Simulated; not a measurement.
## TaO2 (1T sheet): how robust is the cRPA U?

Wanted: the sensitivity and cost of U and J for TaO2 (1T sheet).

Program: an electronic-structure code. Level of theory: constrained RPA on PBE, plane waves, PAW. Results are calculated unless marked as measured.

Most raw output is cut from this account.

In doubt: RPA on norm-conserving files with a d shell is listed as unsure (step 7), so the values of those runs are not to be relied on.

### Step 1. Set-up

The cell holds 3 atoms: 1 Ta and 2 O. Cell: a = 3.040 Å, b = 3.040 Å, c = 28.793 Å, α = 90.0°, β = 90.0°, γ = 120.0°. Vacuum lies along c.

The structure was relaxed with PBE. The structure was generated from a model, not taken from a measurement. The runs that relaxed it are not among those shown. The program's search for lower electronic states was switched off, so nothing shows that the state found is the lowest. Spin-orbit coupling is left out unless a step names it. The default PAW set here is soft_2. Its files were made with PBE. The Coulomb interaction is cut off across the vacuum.

### Step 2. Base: Ta t2g, bands v1 to c2, 6×6×1 mesh, medium accuracy

Constrained RPA screens the interaction with every transition except those inside the target bands, which a later many-body model would treat itself.

input.yaml

```yaml
crystal:
  lattice:
    - [2.14945948, -2.14945948, 0.0]
    - [-2.14945948, 0.0, -2.14945948]
    - [16.6235821, 16.6235821, -16.6235821]
  atoms:
    - { symbol: Ta, position: [0.0, 0.0, 0.3211981356] }
    - { symbol: O, position: [0.3333333333, 0.6666666667, 0.3602235692] }
    - { symbol: O, position: [0.6666666667, 0.3333333333, 0.282172702] }
  periodic: [true, true, false]
kpoints:
  mp_grid: { grid: [9, 9, 1] }
hamiltonian:
  xc: pbe
scf:
  occupations: { method: gaussian, width: 0.08 }
  n_extra_bands: 19
  max_iter: 150
  lower_state_search: "off"
output:
  crpa:
    kmesh: [6, 6, 1]
    target_bands: [v1, c2]
    projections: [{ species: Ta, l: d, shell: 5, orbitals: [dxz, dyz, dxy] }]
  local_orbitals:
    kmesh: [12, 12, 1]
    orbitals: [{ species: Ta, l: d, shell: 5, orbitals: [dxz, dyz, dxy] }]
    window: { bands: [v1, c2] }
    seedname: lo
```

Launch:

```console
$ dft run input.yaml --threads 8 --pin off --max-ram 14745MiB --backend cpu --events-out ev --progress --plain --runs-dir out
```

Wall time 23 s (8 threads of Arm Neoverse V2, shared host); peak memory 2 GiB; 2.6 min of CPU time.

This step gave:

- U: 4.337 eV
- U prime (inter-orbital): 3.714 eV
- J: 0.3047 eV
- bare V: 11.08 eV
- bare J: 0.4171 eV
- stated bound on U: 0.01460 eV
- U over bare V: 0.3914
- electrons in the window: 1.000
- head of the constrained inverse dielectric matrix: 0.7324
- least eigenvalue of the projection's overlap: 0.5740
- target functions: 3
- bands in the sums: 30
- r.m.s. miss of the model bands: 2.06e-4 eV
- width of the target bands: 3.445 eV
- weight of the projected orbitals in the window: 0.7889

On the Ta t2g shell, screening brings the on-site interaction from 11.1 eV down to U = 4.34 eV.

### Step 3. Changed: 9×9×1 mesh

Changes to input.yaml since step 2:

```diff
@@ -21,9 +21,4 @@
   crpa:
-    kmesh: [6, 6, 1]
+    kmesh: [9, 9, 1]
     target_bands: [v1, c2]
     projections: [{ species: Ta, l: d, shell: 5, orbitals: [dxz, dyz, dxy] }]
-  local_orbitals:
-    kmesh: [12, 12, 1]
-    orbitals: [{ species: Ta, l: d, shell: 5, orbitals: [dxz, dyz, dxy] }]
-    window: { bands: [v1, c2] }
-    seedname: lo
```

Run time: 64 s. Hardware: 8 threads; peak memory 2.2 GiB; 7.7 min of CPU time.

Numbers from this step:

```
U                                                 : 4.331 eV
U prime (inter-orbital)                           : 3.708 eV
J                                                 : 0.3048 eV
bare V                                            : 11.06 eV
bare J                                            : 0.4170 eV
stated bound on U                                 : 0.01440 eV
U over bare V                                     : 0.3916
electrons in the window                           : 1.0000
head of the constrained inverse dielectric matrix : 0.7494
least eigenvalue of the projection's overlap      : 0.5740
target functions                                  : 3
bands in the sums                                 : 30
width of the target bands                         : 3.445 eV
weight of the projected orbitals in the window    : 0.7889
```

On the Ta t2g shell, screening brings the on-site interaction from 11.1 eV down to U = 4.33 eV.

### Step 4. Changed: smooth pair densities

Changes to input.yaml since step 3:

```diff
@@ -21,4 +21,5 @@
   crpa:
-    kmesh: [9, 9, 1]
+    kmesh: [6, 6, 1]
     target_bands: [v1, c2]
     projections: [{ species: Ta, l: d, shell: 5, orbitals: [dxz, dyz, dxy] }]
+    pair_densities: pseudo
```

Wall time 21 s (8 threads); peak memory 2 GiB.

Numbers from this step:

```
U                                                 : 4.370 eV
U prime (inter-orbital)                           : 3.726 eV
J                                                 : 0.3149 eV
bare V                                            : 11.08 eV
bare J                                            : 0.4171 eV
stated bound on U                                 : 0.008902 eV
U over bare V                                     : 0.3945
electrons in the window                           : 1.000
head of the constrained inverse dielectric matrix : 0.7335
least eigenvalue of the projection's overlap      : 0.5740
target functions                                  : 3
bands in the sums                                 : 30
width of the target bands                         : 3.445 eV
weight of the projected orbitals in the window    : 0.7889
```

On the Ta t2g shell, screening brings the on-site interaction from 11.1 eV down to U = 4.37 eV.

### Step 5. Changed: sums over states

Changes to input.yaml since step 4:

```diff
@@ -24,2 +24,4 @@
     projections: [{ species: Ta, l: d, shell: 5, orbitals: [dxz, dyz, dxy] }]
-    pair_densities: pseudo
+    accuracy: sum_over_states
+    n_empty_bands: 52
+    ecut_chi: 250
```

Elapsed: 11 s, on 8 threads; peak memory 0.92 GiB; 75 s of CPU time.

This variant gives U = 4.45 eV against 4.34 eV. It is a finite sum over empty states with no bound on its error and stays out of the table below.

### Step 6. Changed: sums without a band count

Changes to input.yaml since step 5:

```diff
@@ -25,3 +25 @@
     accuracy: sum_over_states
-    n_empty_bands: 52
-    ecut_chi: 250
```

Elapsed: 0.04 s, on 8 threads; peak memory 0.077 GiB.

The input was rejected at the start.

The program's message: “Error: 2 input errors — fix all and re-run”

The fault put into this input: sums without a band count.

### Step 7. Changed: potentials

This step: constrained RPA on PBE, plane waves, norm-conserving pseudopotentials.

Changes to input.yaml since step 6:

```diff
@@ -14,2 +14,3 @@
   xc: pbe
+  pseudopotentials: { kind: nc }
 scf:
@@ -24,2 +25 @@
     projections: [{ species: Ta, l: d, shell: 5, orbitals: [dxz, dyz, dxy] }]
-    accuracy: sum_over_states
```

Elapsed: 1.9 min, on 8 threads; peak memory 7 GiB.

Numbers from this step:

| Quantity | Value |
| --- | --- |
| U | 4.338 eV |
| U prime (inter-orbital) | 3.716 eV |
| J | 0.3047 eV |
| bare V | 11.08 eV |
| bare J | 0.4176 eV |
| stated bound on U | 0.01123 eV |
| U over bare V | 0.3916 |
| electrons in the window | 1.000 |
| head of the constrained inverse dielectric matrix | 0.7324 |
| least eigenvalue of the projection's overlap | 0.5693 |
| target functions | 3 |
| bands in the sums | 30 |
| width of the target bands | 3.454 eV |
| weight of the projected orbitals in the window | 0.7867 |

On the Ta t2g shell, screening brings the on-site interaction from 11.1 eV down to U = 4.34 eV.

### Step 8. Changed: potentials

This step: constrained RPA on PBE, plane waves, PAW.

Changes to input.yaml since step 7:

```diff
@@ -14,3 +14,3 @@
   xc: pbe
-  pseudopotentials: { kind: nc }
+  pseudopotentials: { kind: paw, source: dft }
 scf:
```

Elapsed: 2.1 min, on 8 threads; peak memory 5.1 GiB.

This step gave:

```yaml
u: 4.332 eV
u_prime_inter_orbital: 3.709 eV
j: 0.3052 eV
bare_v: 11.07 eV
bare_j: 0.4175 eV
stated_bound_on_u: 0.009365 eV
u_over_bare_v: 0.3911
electrons_in_the_window: 1.0000
head_of_the_constrained_inverse_dielectric_matrix: 0.7332
least_eigenvalue_of_the_projection_s_overlap: 0.5690
target_functions: 3
bands_in_the_sums: 44
width_of_the_target_bands: 3.459 eV
weight_of_the_projected_orbitals_in_the_window: 0.7872
```

On the Ta t2g shell, screening brings the on-site interaction from 11.1 eV down to U = 4.33 eV.

### Step 9. Side by side

Times are wall times on 8 threads of Arm Neoverse V2, shared host, good to a factor of about two.

| run | bare V (eV) | U (eV) | J (eV) | bound on U (eV) | width (eV) | time |
| --- | --- | --- | --- | --- | --- | --- |
| target window | 11.08 | 4.337 | 0.305 | 0.0146 | 3.45 | 23 s |
| 9×9×1 mesh | 11.06 | 4.331 | 0.305 | 0.0144 | 3.45 | 64 s |
| smooth pair densities | 11.08 | 4.370 | 0.315 | 0.0089 | 3.45 | 21 s |
| potentials | 11.08 | 4.338 | 0.305 | 0.0112 | 3.45 | 1.9 min |
| potentials | 11.07 | 4.332 | 0.305 | 0.0094 | 3.46 | 2.1 min |

### Step 10. Summary of results

| Item | Value |
| --- | --- |
| target window | U 4.34 eV, J 0.30 eV |
| 9×9×1 mesh | U 4.33 eV, J 0.30 eV |
| smooth pair densities | U 4.37 eV, J 0.31 eV |
| potentials | U 4.34 eV, J 0.30 eV |
| potentials | U 4.33 eV, J 0.31 eV |

In words: 9×9×1 mesh moves U by −0.01 eV (within the solver's bounds, for the mean over orbitals) at 2.8 times the time. Smooth pair densities moves U by +0.03 eV. Potentials moves U by +0.001 eV (within the solver's bounds, for the mean over orbitals) at 5.0 times the time. Potentials moves U by −0.01 eV (within the solver's bounds, for the mean over orbitals) at 5.6 times the time. The printed bound covers the solver alone, not the mesh. The parent state is non-magnetic and the interaction static (zero frequency); U depends on the window and the orbitals, so it belongs to this model alone. Spin-orbit coupling, which is strong for atoms this heavy, is left out.

[Paths, hosts, dates, memory and timing lines, banners, echoed tables and standing remarks are left out of the program output.]

[Logs are printed without paths, hosts, clocks, repeated set-up lines and the standing remarks that a program may print on its own settings, such as how far it seeks lower states.]

[Runs of the session that timed out or met a known fault of the program may be left out.]

[Hosts, paths, dates, database ids (printed as entryN), source tags and the programs' standing remarks are cut or masked in the printed files.]
